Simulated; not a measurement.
# Quasiparticle gap of SnS2/SnS2 (1T multilayer), part 2 of 2

Wanted: the fundamental gap of SnS2/SnS2 (1T multilayer) with a many-body correction, and what it costs.

PBE, then G0W0 on it, plane waves, PAW. Known limits of the many-body steps: not at the basis limit; coarse mesh for a sheet; no spin-orbit coupling.

So far. Step 3 (Bands along the symmetry lines): The gap is indirect, with the least direct gap 0.21 eV higher.

### Step 4. One-shot GW

G0W0 replaces the xc potential by the self-energy, built once from these orbitals. Only a window of levels is corrected, while the sums run over the empty bands that the input names. This step takes PAW set soft_1 files.

This step: G0W0 on PBE, plane waves, PAW; PAW set soft_1.

input.yaml reads:

```yaml
crystal:
  lattice:
    - [3.6694479733, 0.0, 0.0]
    - [-1.8347239866, 3.1778351627, 0.0]
    - [0.0, 0.0, 40.7]
  atoms:
    - { symbol: Sn, position: [0.0, 0.0, 0.4286956786] }
    - { symbol: S, position: [0.3333333333, 0.6666666667, 0.4650319667] }
    - { symbol: S, position: [0.6666666667, 0.3333333333, 0.3923029132] }
    - { symbol: Sn, position: [0.0, 0.0, 0.5713043214] }
    - { symbol: S, position: [0.3333333333, 0.6666666667, 0.6076970868] }
    - { symbol: S, position: [0.6666666667, 0.3333333333, 0.5349680333] }
  periodic: [true, true, false]
kpoints:
  mp_grid: { grid: [6, 6, 1] }
hamiltonian:
  xc: pbe
  pseudopotentials: { kind: paw, paw: { folder: soft_1 } }
scf:
  occupations: { method: fixed }
  convergence: { dr2_threshold: 1.0e-10 }
gw:
  n_empty_bands: 631
  ecut_chi: 70.0
  qp_bands: [v2, c2]
  qp_kpoints: band_edges
  screening: { model: contour_deformation }
```

Launch:

```
> dft run input.yaml --threads 3 --pin off --max-ram 92160MiB --backend cuda --events-out ev --progress --plain --runs-dir out --devices 1 --max-vram 13GiB
```

Numbers of over 12 decimals in the logs are rounded to 6 here.

What it wrote:

```text
GPUs: using 1 of 1 available (devices: 1).
[...]
GPU FFT provider: cuFFT
GPU libraries: cuBLAS 13.8.2, cuFFT 12.4.0, cuSOLVER 12.3.4
Crystal: 6 atoms, lattice volume = 474.599 Å³
Basis set: ecut = 420 eV, 9221 PW (Γ)
Bands: 32, of which v1, the nominal top of the filled ones, is band 26 counted from 1 (25 counted from 0)
Symmetry: 12 space group operations
[...]
k-points: 7 of 36
[...]
GPU buffer pool allocated for 180000 grid points (all kernels)
[...]
SCF iter   1: F=—  HF=-15660.061582 eV  |F-HF|=—  |Δ(HF+E_count)|=         —  Δρ=2.17e-2  dr2=3.57e0  ethr=3.10e-3  ⟨swp⟩=8.0  Hψ=1206  notcnv=0  defer=28
[...]
SCF iter  14: F=-15659.033239 eV  HF=-15659.033239 eV  |F-HF|=7.46e-11  |Δ(HF+E_count)|=  3.07e-10  Δρ=1.01e-7  dr2=5.22e-11  ethr=1.00e-12  ⟨swp⟩=25.4  Hψ=1839  notcnv=0
SCF 1 converged in 14 iterations: F = -15659.033239 eV  dr2 = 5.22e-11
[...]
the band table was solved once the SCF had ended and its energy, with any forces and stress, was formed, with the checks that follow a solve (1394 applications of the Hamiltonian). They found nothing against the state; the energy, forces and stress were not computed again (output.eigenvalues in the input reference)
[...]
G₀W₀ screening: q 1/7
[... further progress lines ...]
SCF converged after 14 iterations
Free energy (F): -15659.033239 eV
[...]
Internal energy: -15659.033239 eV  (E = F + TS)
E sigma→0 (E₀):  -15659.033239 eV
Fermi energy:    -6.739415 eV
[...]
--- Band table (eV; the first three rows and the last of 7) ---
  k-point 0: bands = [... 22 lower, -6.9276, -6.9276, -6.8513, -6.8513, -4.5599, -3.9085, -2.9591, -2.9228, ... 2 higher]
  k-point 1: bands = [... 22 lower, -7.6883, -6.9201, -6.8653, -6.7394, -3.9405, -3.7450, -2.1457, -1.9346, ... 2 higher]
  k-point 2: bands = [... 22 lower, -7.4796, -7.0595, -7.0505, -6.8639, -4.8181, -4.5408, -1.9032, -1.7705, ... 2 higher]
  k-point 6: bands = [... 22 lower, -7.7312, -7.7312, -7.1411, -7.1411, -4.4157, -3.8542, -0.9772, -0.9772, ... 2 higher]
--- G₀W₀: contour deformation, 6 samples at zero and on the imaginary axis and 1 off it, 36 q-points, 631 empty bands' worth ---
  eigenvalues of the whole cell's RPA ε∞ on this k-mesh (on a slab, of 1 + 4πα/V) = 1.2332, 3.1719, 3.1719; static W/v taken at q = 0 is 0.476973
  bands read: the sum over 657 bands ends inside a degenerate multiplet in 1 slot, whose members it reads at an even weight; the widest, k=6: bands 657 to 658 (counted from 1) at 1/2 each
  gw.qp_kpoints: band_edges: 7 of 7 stored k-points solved, in 1 pass; an edge of the gap read off the rows below is read off those points alone
    ik  band        ε_KS         Σx   Σc(E_QP)       V_xc       Z   E_QP_lin       E_QP  E_QP is
     0    25     -6.8513   -18.2897     1.9349   -15.9516  0.7308    -7.2584    -7.2545  root
     0    26     -6.8513   -18.2897     1.9349   -15.9516  0.7308    -7.2584    -7.2545  root
     0    27     -4.5599   -11.5973    -3.0692   -15.2971  0.7739    -3.9231    -3.9294  root
     0    28     -3.9085   -11.8971    -3.2384   -15.8438  0.7629    -3.1896    -3.2002  root
     1    25     -6.8653   -18.1695     1.9906   -15.7627  0.7290    -7.2858    -7.2816  root
     1    26     -6.7394   -18.2538     1.9310   -15.9195  0.7320    -7.1464    -7.1427  root
     1    27     -3.9405   -11.6856    -3.3109   -15.7269  0.7549    -3.1980    -3.2102  root
     1    28     -3.7450   -11.8740    -3.4016   -16.0297  0.7504    -2.9764    -2.9909  root
     2    25     -7.0505   -18.0777     2.0764   -15.5581  0.7259    -7.4989    -7.4937  root
     2    26     -6.8639   -18.2093     1.9911   -15.7942  0.7299    -7.2923    -7.2880  root
     2    27     -4.8181   -10.8860    -3.0833   -14.6102  0.7632    -4.1702    -4.1772  root
     2    28     -4.5408   -10.7292    -3.2432   -14.6351  0.7613    -3.8693    -3.8782  root
     3    25     -7.1597   -18.0579     2.1249   -15.4776  0.7239    -7.6208    -7.6151  root
     3    26     -6.9531   -18.2006     2.0285   -15.7371  0.7285    -7.3928    -7.3881  root
     3    27     -5.2195   -10.7424    -2.9793   -14.3285  0.7653    -4.6071    -4.6128  root
     3    28     -5.0687   -10.8980    -2.9632   -14.4645  0.7648    -4.4596    -4.4655  root
     4    25     -7.2027   -17.7997     2.3011   -14.9912  0.7234    -7.7175    -7.7100  root
     4    26     -6.7833   -18.1591     2.1613   -15.5383  0.7289    -7.2479    -7.2427  root
     4    27     -3.9200   -11.8395    -3.3355   -15.9303  0.7471    -3.1506    -3.1647  root
     4    28     -3.9068   -11.6487    -3.3931   -15.7983  0.7472    -3.1353    -3.1505  root
     5    25     -7.1514   -17.8181     2.2186   -15.1196  0.7239    -7.6377    -7.6312  root
     5    26     -7.0268   -18.0612     2.2684   -15.2991  0.7245    -7.5273    -7.5205  root
     5    27     -4.4238   -11.3333    -3.1455   -15.1726  0.7545    -3.7198    -3.7299  root
     5    28     -4.2593   -11.4151    -3.2505   -15.3849  0.7513    -3.5282    -3.5402  root
     6    25     -7.1411   -17.9407     2.2625   -15.1893  0.7230    -7.6367    -7.6299  root
     6    26     -7.1411   -17.9407     2.2625   -15.1893  0.7230    -7.6367    -7.6299  root
     6    27     -4.4157   -10.8551    -3.2036   -14.7455  0.7557    -3.7193    -3.7289  root
     6    28     -3.8542   -11.4887    -3.4941   -15.7577  0.7402    -3.0618    -3.0793  root
```

The job ended after 62 s (1 × NVIDIA H100 80GB HBM3 (shared by 6 runs) with 3 threads of AMD EPYC 7R13 (Zen 3), shared host; peak memory 2.4 GiB; 99 s of CPU time).

This step gave:

* bands summed: 657
* plane waves in the screening matrix: 673
* q-points in the mesh: 36
* G0W0 gap on the mesh: 2.530 eV
* k of the valence top: 0, 0.1667, 0
* k of the conduction bottom: 0, -0.5, 0
* starting gap on the mesh: 1.520 eV
* Z at the valence top: 0.7320
* Z at the conduction bottom: 0.7653
* least direct G0W0 gap on the computed points: 2.775 eV

The gap on the mesh goes from 1.52 eV to 2.53 eV, a correction of +1.01 eV. Between the two edge states, bare exchange in place of the xc potential would open the gap by 5.92 eV, and correlation takes back 4.91 eV.

Limits: finite bands, cutoff and mesh; coarse mesh for a sheet; no spin-orbit coupling. v1 is the top filled band, c1 the lowest empty one. Levels before and after the correction, in eV, zero at the valence-band top of each column:

```
           conduction bottom  valence top
Kohn-Sham               1.52         0.00
     G0W0               2.53         0.00
```

```
                    level  occupation  energy (eV)
Kohn-Sham  (0 0.167 0) v2           2       -0.126
Kohn-Sham  (0 0.167 0) v1           2        0.000
Kohn-Sham  (0 0.167 0) c1           0        2.799
Kohn-Sham  (0 0.167 0) c2           0        2.994
Kohn-Sham   (0 -0.5 0) v2           2       -0.420
Kohn-Sham   (0 -0.5 0) v1           2       -0.214
Kohn-Sham   (0 -0.5 0) c1           0        1.520
Kohn-Sham   (0 -0.5 0) c2           0        1.671
     G0W0  (0 0.167 0) v2           2       -0.139
     G0W0  (0 0.167 0) v1           2        0.000
     G0W0  (0 0.167 0) c1           0        3.933
     G0W0  (0 0.167 0) c2           0        4.152
     G0W0   (0 -0.5 0) v2           2       -0.472
     G0W0   (0 -0.5 0) v1           2       -0.245
     G0W0   (0 -0.5 0) c1           0        2.530
     G0W0   (0 -0.5 0) c2           0        2.677
```

The parts of the quasiparticle energy at the two band edges (eV; QP = start + Σx + Σc − Vxc):

```
 run               edge  start      Σx     Σc     Vxc     Z     QP
G0W0        valence top  -6.74  -18.25   1.93  -15.92  0.73  -7.14
G0W0  conduction bottom  -5.22  -10.74  -2.98  -14.33  0.77  -4.61
```

### Step 5. Spin-orbit coupling

The many-body steps leave out spin-orbit coupling, so its effect is taken from a two-component run, with twice the bands.

This step: DFT, PBE with spin-orbit coupling, plane waves, PAW; PAW set soft_1.

input.yaml: that of step 4 with these lines changed.

```diff
@@ -15,13 +15,21 @@
   mp_grid: { grid: [6, 6, 1] }
+  band_path:
+    path:
+      - [0.0, 0.0, 0.0]
+      - [0.5, 0.0, 0.0]
+      - [0.3333333333, 0.3333333333, 0.0]
+      - [0.15, 0.0, 0.0]
+    npoints: 1
 hamiltonian:
   xc: pbe
-  pseudopotentials: { kind: paw, paw: { folder: soft_1 } }
+  pseudopotentials: { kind: paw_fr, paw: { folder: soft_1 } }
 scf:
   occupations: { method: fixed }
-  convergence: { dr2_threshold: 1.0e-10 }
-gw:
-  n_empty_bands: 631
-  ecut_chi: 70.0
-  qp_bands: [v2, c2]
-  qp_kpoints: band_edges
-  screening: { model: contour_deformation }
+  n_extra_bands: 12
+magnetization:
+  noncollinear: true
+  spin_orbit: true
+output:
+  eigenvalues: true
+  forces: true
+  stress: true
```

What it wrote:

```text
[...]
GPUs: using 1 of 1 available (devices: 1).
[...]
non-collinear run that drives no moment, with spin-orbit: no starting moment large enough to seed its density (crystal.atoms[].spin), no starting occupations that ask for one, no magnetisation constraint and no magnetic field, so the semilocal B_xc is pinned to zero
[...]
GPU FFT provider: cuFFT
GPU libraries: cuBLAS 13.8.2, cuFFT 12.4.0, cuSOLVER 12.3.4
Crystal: 6 atoms, lattice volume = 474.599 Å³
Basis set: ecut = 420 eV, 9221 PW (Γ), exchange–correlation on 50×50×576 points (8 copies of the dense FFT grid, shifted against one another)
Bands: 64, of which v1, the nominal top of the filled ones, is band 52 counted from 1 (51 counted from 0)
Symmetry: 12 space group operations + 12 with time reversal
[...]
k-points: 7 of 36
Projection manifold: j_resolved (fully-relativistic pseudo-atomic orbitals)
[...]
GPU buffer pool allocated for 180000 grid points (all kernels)
[...]
SCF iter   1: F=—  HF=-15664.342250 eV  |F-HF|=—  |Δ(HF+E_count)|=         —  Δρ=2.18e-2  dr2=3.60e0  dr2_m=0.00e0 (ungated)  ethr=3.10e-3  |M|=0.00e0 ∫|m|=0.00e0 μB  |m|>n=0.0e0 m-floor=0.0e0 τ_xc=0.0e0  β_m=0.30  ⟨swp⟩=7.0  Hψ=1189  notcnv=0  defer=56
[...]
spin=Noncollinear: Resta preconditioning applied to the charge; magnetization (m_x, m_y, m_z) channels mix plain (no charge-response kernel on spin).
[...]
Absolute magnetization: 0.0000 μB (∫|m|)
  site 0: m = (+0.0000, +0.0000, +0.0000) μB, |m| = 0.0000 μB  (R = 1.07 Å)
  site 1: m = (+0.0000, +0.0000, +0.0000) μB, |m| = 0.0000 μB  (R = 1.07 Å)
  site 2: m = (+0.0000, +0.0000, +0.0000) μB, |m| = 0.0000 μB  (R = 1.07 Å)
  site 3: m = (+0.0000, +0.0000, +0.0000) μB, |m| = 0.0000 μB  (R = 1.07 Å)
  site 4: m = (+0.0000, +0.0000, +0.0000) μB, |m| = 0.0000 μB  (R = 1.07 Å)
  site 5: m = (+0.0000, +0.0000, +0.0000) μB, |m| = 0.0000 μB  (R = 1.07 Å)
Free energy (F): -15663.326837 eV
[...]
Internal energy: -15663.326837 eV  (E = F + TS)
E sigma→0 (E₀):  -15663.326837 eV
Fermi energy:    -6.734256 eV
[...]
--- Forces (eV/Å), atoms counted from 1 ---
  atom   1  Sn    -0.00000000     0.00000000    -0.06675334
  atom   2  S     -0.00000000     0.00000000    -0.02868144
  atom   3  S      0.00000000    -0.00000000    -0.08501457
  atom   4  Sn     0.00000000    -0.00000000     0.06675334
  atom   5  S      0.00000000     0.00000000     0.08501457
  atom   6  S      0.00000000    -0.00000000     0.02868144
  max |Σ_I F_I| component: 4.60e-17 eV/Å
--- 2D stress c σ (N/m, compression-positive) ---
        2.377693      -0.000000       0.000000
       -0.000000       2.377693       0.000000
        0.000000       0.000000       0.000000
  P = ½ c Tr σ = 2.3777 N/m
--- Band table (eV; the first three rows and the last of 7) ---
  k-point 0: bands = [... 48 lower, -6.8723, -6.8723, -6.8259, -6.8259, -4.5541, -4.5541, -3.9030, -3.9030, ... 8 higher]
  k-point 1: bands = [... 48 lower, -6.8613, -6.8613, -6.7343, -6.7343, -3.9382, -3.9382, -3.7418, -3.7418, ... 8 higher]
  k-point 2: bands = [... 48 lower, -7.0457, -7.0457, -6.8595, -6.8595, -4.8136, -4.8136, -4.5376, -4.5376, ... 8 higher]
  k-point 6: bands = [... 48 lower, -7.1461, -7.1461, -7.1332, -7.1332, -4.4111, -4.4111, -3.8495, -3.8495, ... 8 higher]
[key lines of the parts left out:]
SCF converged after 11 iterations
Magnetization: |M| = 0.0000 μB,  M = (+0.0000, +0.0000, +0.0000) μB
```

The job ended after 13 s (1 × NVIDIA H100 80GB HBM3 (shared by 6 runs) with 3 threads; peak memory 1.1 GiB).

This step gave:

```
gap                             : 1.520 eV
valence top at                  : k = (0.150, 0.000, 0.000)
conduction bottom at            : M
least direct gap                : 1.737 eV
cell height                     : 40.70 Å
thickness between outer atoms   : 8.767 Å
ionisation potential (top face) : 6.734 eV
electron affinity (top face)    : 5.214 eV
```

The gap is that of PBE.

With spin-orbit coupling the PBE gap goes from 1.519 eV to 1.520 eV, a change of +0.001 eV, read at the same corners and edge points and on the mesh. Added to the G0W0 gap, 2.529 eV (2.530 eV on the mesh, less 0.001 eV for edges off it), it gives 2.530 eV.

### Step 6. Summary of results

```
PBE gap                    : 1.52 eV, indirect
G0W0 gap on the mesh       : 2.53 eV, from k = (0.000, 0.167, 0.000) to k = (0.000, -0.500, 0.000)
with the spin-orbit change : 2.53 eV
GW settings                : 6×6×1 mesh, 631 empty bands, screening to 70 eV, PAW set soft_1 files
known limits               : not at the basis limit; coarse mesh for a sheet
```

G0W0 changes the gap by +1.01 eV, from 1.52 eV to 2.53 eV on the mesh: the valence edge shifts by −0.40 eV and the conduction edge by +0.61 eV on the run's own scale; in a sheet such absolute shifts are far from their band limit. Z is 0.73 and 0.77 at the edges, as usual for well-defined quasiparticles. The GW step took 62 s, about 6.9 times the 9 s of the PBE step. The run is at finite bands, cutoff and mesh; with a second rung (278 bands and 38 eV gave 2.54 eV, 657 bands and 70 eV 2.53 eV), a line in one over the bands estimates the limit at 2.53 eV on this mesh. The mesh in the plane is coarse for a sheet; gap and any exciton binding can still move on denser ones.

[Paths, hosts, dates, memory and timing lines, banners, echoed tables and standing remarks are left out of the program output.]

[Logs are printed without paths, hosts, clocks, repeated set-up lines and the standing remarks that a program may print on its own settings, such as how far it seeks lower states.]

[Runs of the session that timed out or met a known fault of the program may be left out.]

[Cells called generated may have been cut or substituted from an entry of the Crystallography Open Database or the Materials Project.]

[Hosts, paths, dates, database ids (printed as entryN), source tags and the programs' standing remarks are cut or masked in the printed files.]
